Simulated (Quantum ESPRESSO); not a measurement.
# Pd(100), 5 layers against a metal electrode: a series in the charge of the slab, part 2 of 4

Wanted: a table for Pd(100), 5 layers against a metal electrode against the charge of the slab, and what can be fitted to it.

Quantum ESPRESSO 7.5; plane-wave DFT, PBE, GBRV ultrasoft pseudopotentials.

So far. Step 2 (Relaxing cell and ions of the reference):  The last row is no step: it is a fresh SCF in the final cell with a new plane-wave basis, -1 meV from the row before.

### 3. Relaxation with pw.x of the reference

What the set-up leaves free in this member is relaxed.

System of this step: Pd(100), 5 layers. The cell holds 5 atoms: 5 Pd. Its edges and angles: a = 2.788 Å, b = 2.788 Å, c = 23.090 Å, α = 90.0°, β = 90.0°, γ = 90.0°. It derives from Pd. Vacuum lies along c.

Input file ref.relax.in:

```
&control
  prefix = 'ref.relax'
  outdir = './out'
  pseudo_dir = './pseudo'
  nstep = 40
  forc_conv_thr = 0.001
  calculation = 'relax'
/
&system
  ibrav = 0
  nat = 5
  ntyp = 1
  ecutwfc = 40
  ecutrho = 200
  occupations = 'smearing'
  smearing = 'mv'
  degauss = 0.02
/
&electrons
  conv_thr = 1e-08
  mixing_beta = 0.4
  electron_maxstep = 120
  mixing_mode = 'local-TF'
/
&ions
/
ATOMIC_SPECIES
  Pd  106.4200  pd_pbe_v1.4.uspp.F.UPF
CELL_PARAMETERS angstrom
  2.78812089694821 0.00000000000000 0.00000000000000
  0.00000000000000 2.78812089694821 0.00000000000000
  0.00000000000000 0.00000000000000 23.09036072829820
ATOMIC_POSITIONS crystal
  Pd  0.000000000000 0.000000000000 0.329236172081
  Pd  0.500000000000 0.500000000000 0.414618086040
  Pd  0.000000000000 0.000000000000 0.500000000000 0 0 0
  Pd  0.500000000000 0.500000000000 0.585381913960
  Pd  0.000000000000 0.000000000000 0.670763827919
K_POINTS automatic
  12 12 1 0 0 0
```

Run with:

```bash
OMP_NUM_THREADS=1 mpirun -n 4 pw.x -nk 4 -in ref.relax.in > ref.relax.out
```

Log:

```text
[banner, memory and clock lines left out]
Program PWSCF v.7.5 starts

          URL

     Message from routine setup:
     using ibrav=0 with symmetry is DISCOURAGED, use correct ibrav instead

     G-vector sticks info

     bravais-lattice index     =            0
     lattice parameter (alat)  =       5.2688  a.u.
     unit-cell volume          =    1211.2967 (a.u.)^3
     number of atoms/cell      =            5
     number of atomic types    =            1
     number of electrons       =        80.00
     number of Kohn-Sham states=           48
     kinetic-energy cutoff     =      40.0000  Ry
     charge density cutoff     =     200.0000  Ry
     scf convergence threshold =      1.0E-08
     mixing beta               =       0.4000
     number of iterations used =            8  local-TF  mixing
     energy convergence thresh.=      1.0E-04
     force convergence thresh. =      1.0E-03
     Exchange-correlation=  SLA  PW   PBX  PBC
                           (   1   4   3   4   0   0   0)
     nstep                     =           40

     celldm(1)=   5.268785  celldm(2)=   0.000000  celldm(3)=   0.000000
     celldm(4)=   0.000000  celldm(5)=   0.000000  celldm(6)=   0.000000

     crystal axes: (cart. coord. in units of alat)
               a(1) = (   1.000000   0.000000   0.000000 )
               a(2) = (   0.000000   1.000000   0.000000 )
               a(3) = (   0.000000   0.000000   8.281693 )

     reciprocal axes: (cart. coord. in units 2 pi/alat)
               b(1) = (  1.000000  0.000000  0.000000 )
               b(2) = (  0.000000  1.000000  0.000000 )
               b(3) = (  0.000000  0.000000  0.120748 )

     PseudoPot. # 1 for Pd read from file:
     ./pseudo/pd_pbe_v1.4.uspp.F.UPF
     Pseudo is Ultrasoft + core correction, Zval = 16.0
     Generated by new atomic code, or converted to UPF format
     Using radial grid of  887 points,  6 beta functions with:
                l(1) =   0
                l(2) =   0
                l(3) =   1
                l(4) =   1
                l(5) =   2
                l(6) =   2
     Q(r) pseudized with  8 coefficients,  rinner =    1.130   1.130   1.130
                                                       1.130   1.130

     atomic species   valence    mass     pseudopotential
     Pd               16.00   106.42000     Pd( 1.00)

     16 Sym. Ops., with inversion, found

   Cartesian axes

     site n.     atom                  positions (alat units)
         1        Pd     tau(   1) = (   0.0000000   0.0000000   2.7266328  )
         2        Pd     tau(   2) = (   0.5000000   0.5000000   3.4337396  )
         3        Pd     tau(   3) = (   0.0000000   0.0000000   4.1408464  )
         4        Pd     tau(   4) = (   0.5000000   0.5000000   4.8479532  )
         5        Pd     tau(   5) = (   0.0000000   0.0000000   5.5550600  )

     number of k points=    28  Marzari-Vanderbilt smearing, width (Ry)=  0.0200
                       cart. coord. in units 2pi/alat
        k(    1) = (   0.0000000   0.0000000   0.0000000), wk =   0.0138889
        k(    2) = (   0.0000000   0.0833333   0.0000000), wk =   0.0555556
        k(    3) = (   0.0000000   0.1666667   0.0000000), wk =   0.0555556
        k(    4) = (   0.0000000   0.2500000   0.0000000), wk =   0.0555556
        k(    5) = (   0.0000000   0.3333333   0.0000000), wk =   0.0555556
        k(    6) = (   0.0000000   0.4166667   0.0000000), wk =   0.0555556
        k(    7) = (   0.0000000  -0.5000000   0.0000000), wk =   0.0277778
        k(    8) = (   0.0833333   0.0833333   0.0000000), wk =   0.0555556
        k(    9) = (   0.0833333   0.1666667   0.0000000), wk =   0.1111111
        k(   10) = (   0.0833333   0.2500000   0.0000000), wk =   0.1111111
        k(   11) = (   0.0833333   0.3333333   0.0000000), wk =   0.1111111
        k(   12) = (   0.0833333   0.4166667   0.0000000), wk =   0.1111111
        k(   13) = (   0.0833333  -0.5000000   0.0000000), wk =   0.0555556
        k(   14) = (   0.1666667   0.1666667   0.0000000), wk =   0.0555556
        k(   15) = (   0.1666667   0.2500000   0.0000000), wk =   0.1111111
        k(   16) = (   0.1666667   0.3333333   0.0000000), wk =   0.1111111
        k(   17) = (   0.1666667   0.4166667   0.0000000), wk =   0.1111111
        k(   18) = (   0.1666667  -0.5000000   0.0000000), wk =   0.0555556
        k(   19) = (   0.2500000   0.2500000   0.0000000), wk =   0.0555556
        k(   20) = (   0.2500000   0.3333333   0.0000000), wk =   0.1111111
        k(   21) = (   0.2500000   0.4166667   0.0000000), wk =   0.1111111
        k(   22) = (   0.2500000  -0.5000000   0.0000000), wk =   0.0555556
        k(   23) = (   0.3333333   0.3333333   0.0000000), wk =   0.0555556
        k(   24) = (   0.3333333   0.4166667   0.0000000), wk =   0.1111111
        k(   25) = (   0.3333333  -0.5000000   0.0000000), wk =   0.0555556
        k(   26) = (   0.4166667   0.4166667   0.0000000), wk =   0.0555556
        k(   27) = (   0.4166667  -0.5000000   0.0000000), wk =   0.0555556
        k(   28) = (  -0.5000000  -0.5000000   0.0000000), wk =   0.0138889

     Dense  grid:    57841 G-vectors     FFT dimensions: (  24,  24, 200)

     Smooth grid:    41459 G-vectors     FFT dimensions: (  24,  24, 180)

     Initial potential from superposition of free atoms

     starting charge      77.5000, renormalised to      80.0000

     negative rho (up, down):  3.833E-01 0.000E+00
     Starting wfcs are   60 randomized atomic wfcs

     per-process dynamical memory:    65.8 Mb

     Self-consistent Calculation

     iteration #  1     ecut=    40.00 Ry     beta= 0.40
     Davidson diagonalization with overlap
     ethr =  1.00E-02,  avg # of iterations =  6.8

     negative rho (up, down):  3.846E-01 0.000E+00

     total energy              =    -993.07661307 Ry
     estimated scf accuracy    <      17.70729888 Ry

     iteration #  2     ecut=    40.00 Ry     beta= 0.40
     Davidson diagonalization with overlap
     ethr =  1.00E-02,  avg # of iterations =  1.2

     negative rho (up, down):  3.813E-01 0.000E+00

     total energy              =    -993.31575764 Ry
     estimated scf accuracy    <       1.58904764 Ry

     iteration #  3     ecut=    40.00 Ry     beta= 0.40
     Davidson diagonalization with overlap
     ethr =  1.99E-03,  avg # of iterations =  2.1

     negative rho (up, down):  3.838E-01 0.000E+00

     total energy              =    -993.36969731 Ry
     estimated scf accuracy    <       0.37274359 Ry

     iteration #  4     ecut=    40.00 Ry     beta= 0.40
     Davidson diagonalization with overlap
[...]
3.3870   3.8561   3.8974   4.2686   4.3877   4.6271   4.6764   4.7360
     7.7539   7.8392   8.6617   8.7035   9.3922  10.7768  11.2328  12.7830

          k = 0.3333 0.3333 0.0000 (  5168 PWs)   bands (ev):

   -45.2110 -45.2069 -45.1815 -45.1049 -45.1034 -45.0880 -45.0649 -45.0386
   -45.0374 -44.7052 -44.7051 -44.7048 -44.7048 -44.4600 -44.4599   0.3343
     0.4712   0.5310   0.6158   1.0276   1.0787   1.1209   1.2026   1.6415
     1.8229   1.8876   2.4983   2.5980   3.4335   3.4935   3.5468   3.5474
     3.6206   3.8112   3.9619   4.0193   4.0950   4.2437   4.3967   4.7632
     5.2143   6.6348   8.2220   9.9707  11.7194  11.7999  13.0882  13.2881

          k = 0.3333 0.4167 0.0000 (  5163 PWs)   bands (ev):

   -45.2396 -45.2140 -45.1833 -45.1099 -45.1054 -45.0858 -45.0802 -45.0571
   -45.0407 -44.7362 -44.7362 -44.7034 -44.7033 -44.4583 -44.4583   0.2083
     0.2690   0.3631   0.4008   0.8206   0.8841   1.0741   1.0908   1.4268
     1.6712   2.0995   2.7885   2.8915   3.4821   3.5817   3.7622   3.8288
     3.8468   3.9998   4.1080   4.2143   4.5074   4.5151   4.5923   4.8175
     6.5142   7.8832   9.4698  10.1542  11.0888  11.5492  12.7063  13.3565

          k = 0.3333-0.5000 0.0000 (  5172 PWs)   bands (ev):

   -45.2509 -45.2186 -45.1889 -45.1021 -45.0971 -45.0925 -45.0854 -45.0682
   -45.0415 -44.7475 -44.7474 -44.7028 -44.7028 -44.4578 -44.4577   0.1717
     0.1821   0.3035   0.3193   0.7434   0.8082   1.0210   1.0663   1.3540
     1.6070   2.1984   2.9293   3.0066   3.4336   3.5884   3.8682   3.8755
     3.9071   3.9791   4.1435   4.4854   4.5405   4.6578   4.7062   4.8855
     8.2375   8.2896   9.5397   9.5451  10.8044  11.3949  12.3440  13.2702

          k = 0.4167 0.4167 0.0000 (  5190 PWs)   bands (ev):

   -45.2416 -45.2414 -45.1644 -45.1364 -45.1082 -45.0949 -45.0924 -45.0622
   -45.0512 -44.7352 -44.7350 -44.7348 -44.7348 -44.4568 -44.4568  -0.0009
     0.0302   0.2163   0.2242   0.5465   0.8660   0.8900   0.9157   1.1579
     1.8646   1.9356   3.0150   3.1352   3.6767   3.8181   4.0426   4.2584
     4.2758   4.3337   4.3868   4.4514   4.6223   4.6730   4.8909   4.9732
     7.3996   8.9736   9.7879  10.7078  11.3826  12.3938  13.4224  13.9936

          k = 0.4167-0.5000 0.0000 (  5196 PWs)   bands (ev):

   -45.2521 -45.2442 -45.1637 -45.1356 -45.1042 -45.1019 -45.1015 -45.0624
   -45.0552 -44.7465 -44.7463 -44.7346 -44.7345 -44.4562 -44.4562  -0.0729
    -0.0581   0.1555   0.1644   0.4499   0.7857   0.8373   0.8922   1.0657
     1.8281   1.9984   3.1630   3.1807   3.6713   3.8504   4.1502   4.3434
     4.3522   4.3725   4.4534   4.7122   4.7481   4.8133   5.0205   5.1002
     8.6516   8.6654  10.2755  10.2914  12.1334  12.1935  13.7213  14.0745

          k =-0.5000-0.5000 0.0000 (  5176 PWs)   bands (ev):

   -45.2543 -45.2543 -45.1480 -45.1480 -45.1176 -45.1024 -45.1024 -45.0613
   -45.0601 -44.7461 -44.7461 -44.7459 -44.7459 -44.4556 -44.4556  -0.1601
    -0.1428   0.1043   0.1043   0.3450   0.6971   0.8371   0.8371   0.9555
     1.9253   1.9253   3.2661   3.2661   3.6670   3.8944   4.2399   4.4321
     4.4413   4.4413   4.5428   4.8889   4.9526   4.9535   5.2624   5.2624
     8.8309   8.8309  10.6422  10.6422  12.8357  12.8357  14.8531  14.9892

     the Fermi energy is     4.6756 ev

!    total energy              =    -993.40050494 Ry
     estimated scf accuracy    <          4.6E-12 Ry
     smearing contrib. (-TS)   =       0.00177045 Ry
     internal energy E=F+TS    =    -993.40227539 Ry

     The total energy is F=E-TS. E is the sum of the following terms:
     one-electron contribution =   -7315.61125602 Ry
     hartree contribution      =    3686.51612038 Ry
     xc contribution           =    -156.60248249 Ry
     ewald contribution        =    2792.29534275 Ry

     convergence has been achieved in  11 iterations

     negative rho (up, down):  3.867E-01 0.000E+00

     Forces acting on atoms (cartesian axes, Ry/au):

     atom    1 type  1   force =     0.00000000    0.00000000    0.00051357
     atom    2 type  1   force =     0.00000000    0.00000000    0.00167312
     atom    3 type  1   force =     0.00000000    0.00000000    0.00000000
     atom    4 type  1   force =     0.00000000    0.00000000   -0.00167312
     atom    5 type  1   force =     0.00000000    0.00000000   -0.00051357

     Total force =     0.002475     Total SCF correction =     0.000008
     Energy error            =      6.5E-06 Ry
     Gradient error          =      1.7E-03 Ry/Bohr

     number of scf cycles    =   6
     number of bfgs steps    =   5

     energy             old  =    -993.4004984936 Ry
     energy             new  =    -993.4005049445 Ry

     CASE: energy            _new < energy            _old

     WARNING: bfgs curvature condition failed, Theta= 0.937
     new trust radius        =       0.0032002265 bohr
     new conv_thr            =            1.0E-10 Ry

ATOMIC_POSITIONS (crystal)
Pd               0.0000000000        0.0000000000        0.3300288068
Pd               0.5000000000        0.5000000000        0.4143625917
Pd               0.0000000000        0.0000000000        0.5000000000    0   0   0
Pd               0.5000000000        0.5000000000        0.5856374083
Pd               0.0000000000        0.0000000000        0.6699711932

     XML data file
     NEW-OLD atomic charge density approx. for the potential

     negative rho (up, down):  3.864E-01 0.000E+00

     per-process dynamical memory:    81.1 Mb

     Self-consistent Calculation

     iteration #  1     ecut=    40.00 Ry     beta= 0.40
     Davidson diagonalization with overlap
     ethr =  1.00E-06,  avg # of iterations =  3.1

     negative rho (up, down):  3.863E-01 0.000E+00

     total energy              =    -993.40048396 Ry
     estimated scf accuracy    <       0.00083241 Ry

     iteration #  2     ecut=    40.00 Ry     beta= 0.40
     Davidson diagonalization with overlap
     ethr =  1.04E-06,  avg # of iterations =  1.0

     negative rho (up, down):  3.863E-01 0.000E+00

     total energy              =    -993.40050809 Ry
     estimated scf accuracy    <       0.00013547 Ry

     iteration #  3     ecut=    40.00 Ry     beta= 0.40
     Davidson diagonalization with overlap
     ethr =  1.69E-07,  avg # of iterations =  1.0

     negative rho (up, down):  3.863E-01 0.000E+00

     total energy              =    -993.40051382 Ry
     estimated scf accuracy    <       0.00003502 Ry

     iteration #  4     ecut=    40.00 Ry     beta= 0.40
     Davidson diagonalization with overlap
     ethr =  4.38E-08,  avg # of iterations =  1.0

     negative rho (up, down):  3.863E-01 0.000E+00

     total energy              =    -993.40051361 Ry
     estimated scf accuracy    <       0.00000779 Ry

     iteration #  5     ecut=    40.00 Ry     beta= 0.40
     Davidson diagonalization with overlap
     ethr =  9.74E-09,  avg # of iterations =  1.0

     negative rho (up, down):  3.863E-01 0.000E+00

     total energy              =    -993.40051383 Ry
     estimated scf accuracy    <       0.00000025 Ry

     iteration #  6     ecut=    40.00 Ry     beta= 0.40
     Davidson diagonalization with overlap
     ethr =  3.15E-10,  avg # of iterations =  1.6

     negative rho (up, down):  3.863E-01 0.000E+00

     total energy              =    -993.40051380 Ry
     estimated scf accuracy    <       0.00000012 Ry

     iteration #  7     ecut=    40.00 Ry     beta= 0.40
     Davidson diagonalization with overlap
     ethr =  1.50E-10,  avg # of iterations =  1.9

     negative rho (up, down):  3.863E-01 0.000E+00

     total energy              =    -993.40051379 Ry
     estimated scf accuracy    <       0.00000004 Ry

     iteration #  8     ecut=    40.00 Ry     beta= 0.40
     Davidson diagonalization with overlap
     ethr =  5.18E-11,  avg # of iterations =  1.3

     negative rho (up, down):  3.864E-01 0.000E+00

     total energy              =    -993.40051377 Ry
     estimated scf accuracy    <          5.7E-09 Ry

     iteration #  9     ecut=    40.00 Ry     beta= 0.40
     Davidson diagonalization with
```

The job ended after 6.7 min (4 MPI ranks of Arm Neoverse V1, shared host; peak memory 0.61 GiB).

The steps of the relaxation:

```
step  energy less that of the first step (eV)  largest force (eV/Å)
   1                                   0.0000                0.1234
   2                                  -0.0009                0.1026
   3                                  -0.0015                0.0820
   4                                  -0.0022                0.0531
   5                                  -0.0025                0.0401
   6                                  -0.0026                0.0430
   7                                  -0.0027                0.0424
   8                                  -0.0029                0.0377
   9                                  -0.0031                0.0265
  10                                  -0.0033                0.0052
```

The atoms that moved most (Å):

```
atom     dx     dy      dz  length
 Pd1  0.000  0.000   0.030   0.030
 Pd5  0.000  0.000  -0.030   0.030
```

 On the free atoms the largest force ends at 0.005 eV/Å.

This step gave:

- free energy: -13515.9031 eV
- Fermi energy: 4.679 eV

(Continued in part 3 of 4.)

[Logs are printed without paths, hosts, clocks, repeated set-up lines and the standing remarks that a program may print on its own settings, such as how far it seeks lower states.]

[Hosts, paths, dates, database ids (printed as entryN), source tags and the programs' standing remarks are cut or masked in the printed files.]

[Maps of the electrostatic potential energy from the unnamed code leave out the sawtooth potential of an applied field or a dipole correction, so their vacuum need not be flat; planar profiles and work functions include it.]
